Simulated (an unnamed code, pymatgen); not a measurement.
**Powder indexing, worked**

The list is the powder pattern of one crystalline phase, taken with neutrons of λ = 1 Å. Its formula is HfTc3.

Simulated with pymatgen: kinematic powder neutron diffraction, constant wavelength, bound coherent scattering lengths of natural elements, Lorentz factor 1/(sin² θ cos θ), nuclear scattering alone; no thermal factor. Listed are lines of intensity 0.1 or more between 1° and 60°.

2θ in degrees (relative intensity): 6.544 (0.2), 13.109 (0.2), 19.718 (1.6), 23.045 (23), 23.980 (1.0), 26.394 (21), 26.602 (100), 30.507 (2.5), 33.162 (0.8), 35.317 (18), 40.052 (0.2), 40.483 (31), 40.771 (5.1), 42.732 (0.1), 45.415 (2.0), 46.712 (29), 47.094 (6.0), 47.096 (1.2), 47.601 (0.3), 48.977 (40), 49.100 (33), 51.525 (1.0), 53.061 (4.6), 53.293 (2.2), 54.335 (4.1), 54.791 (8.6), 58.260 (0.7), 58.807 (2.7), 59.785 (6.6)

Find the lattice, the cell and the symmetry.

A cell with hexagonal axes accounts for every line: 1/d² = 4(h² + hk + k²)/(3a²) + l²/c². Least squares over the listed lines gives 4/(3a²) = 0.159600 and 1/c² = 0.013030 Å⁻².

| 2θ (°) | 1/d² obs | hkl | 1/d² calc |
| --- | --- | --- | --- |
| 6.544 | 0.01303 | 001 | 0.01303 |
| 13.109 | 0.05212 | 002 | 0.05212 |
| 19.718 | 0.11727 | 003 | 0.11727 |
| 23.045 | 0.15960 | 100 | 0.15960 |
| 23.980 | 0.17263 | 101 | 0.17263 |
| 26.394 | 0.20848 | 004 | 0.20848 |
| 26.602 | 0.21172 | 102 | 0.21172 |
| 30.507 | 0.27687 | 103 | 0.27687 |
| 33.162 | 0.32575 | 005 | 0.32575 |
| 35.317 | 0.36807 | 104 | 0.36808 |
| 40.052 | 0.46908 | 006 | 0.46907 |
| 40.483 | 0.47880 | 110 | 0.47880 |
| 40.771 | 0.48535 | 105 | 0.48535 |
| 42.732 | 0.53093 | 112 | 0.53092 |
| 45.415 | 0.59607 | 113 | 0.59607 |
| 46.712 | 0.62867 | 106 | 0.62867 |
| 47.094 | 0.63840 | 200 | 0.63840 |
| 47.096 | 0.63846 | 007 | 0.63846 |
| 47.601 | 0.65142 | 201 | 0.65143 |
| 48.977 | 0.68728 | 114 | 0.68728 |
| 49.100 | 0.69052 | 202 | 0.69052 |
| 51.525 | 0.75565 | 203 | 0.75567 |
| 53.061 | 0.79807 | 107 | 0.79806 |
| 53.293 | 0.80455 | 115 | 0.80455 |
| 54.335 | 0.83391 | 008 | 0.83391 |
| 54.791 | 0.84688 | 204 | 0.84688 |
| 58.260 | 0.94787 | 116 | 0.94787 |
| 58.807 | 0.96415 | 205 | 0.96415 |
| 59.785 | 0.99351 | 108 | 0.99351 |

Cell: a = 2.8904 Å, c = 8.7605 Å; volume 63.4 Å³.

In the true structure no condition holds for general hkl: the lattice is primitive. The space group sets no further condition on zones or rows. Absences alone leave P3, P-3, P312, P321, P3m1, P31m, P-31m, P-3m1, P6, P-6, P6/m, P622, P6mm, P-6m2, P-62m and P6/mmm; intensities must choose among them.

In the model, 1 formula unit of HfTc3 fills the cell, 15.8 Å³ a site, density 12.38 g/cm³.

Structure used (HfTc₃, P-6m2 (no. 187)):

| site | atom | x | y | z |
| --- | --- | --- | --- | --- |
| 1b | Hf | 0 | 0 | 1/2 |
| 2h | Tc | 1/3 | 2/3 | 0.2313 |
| 1a | Tc | 0 | 0 | 0 |

The structure is made up (other elements in a known structure type) and was relaxed with DFT (r2SCAN) in that symmetry; it need not be stable.

Run times and hardware (HfTc3), all on 4 threads of Arm Neoverse V1, shared host:

| program | run | level | atoms | k-mesh | cutoff | wall time |
| --- | --- | --- | --- | --- | --- | --- |
| pymatgen | neutron powder pattern | – | – | – | – | 1.3 s |
| unnamed code | cell relaxation | r2SCAN | 4 | 11×11×3 | 500 eV | 42 s |

[A formula made up here can match a known compound.]
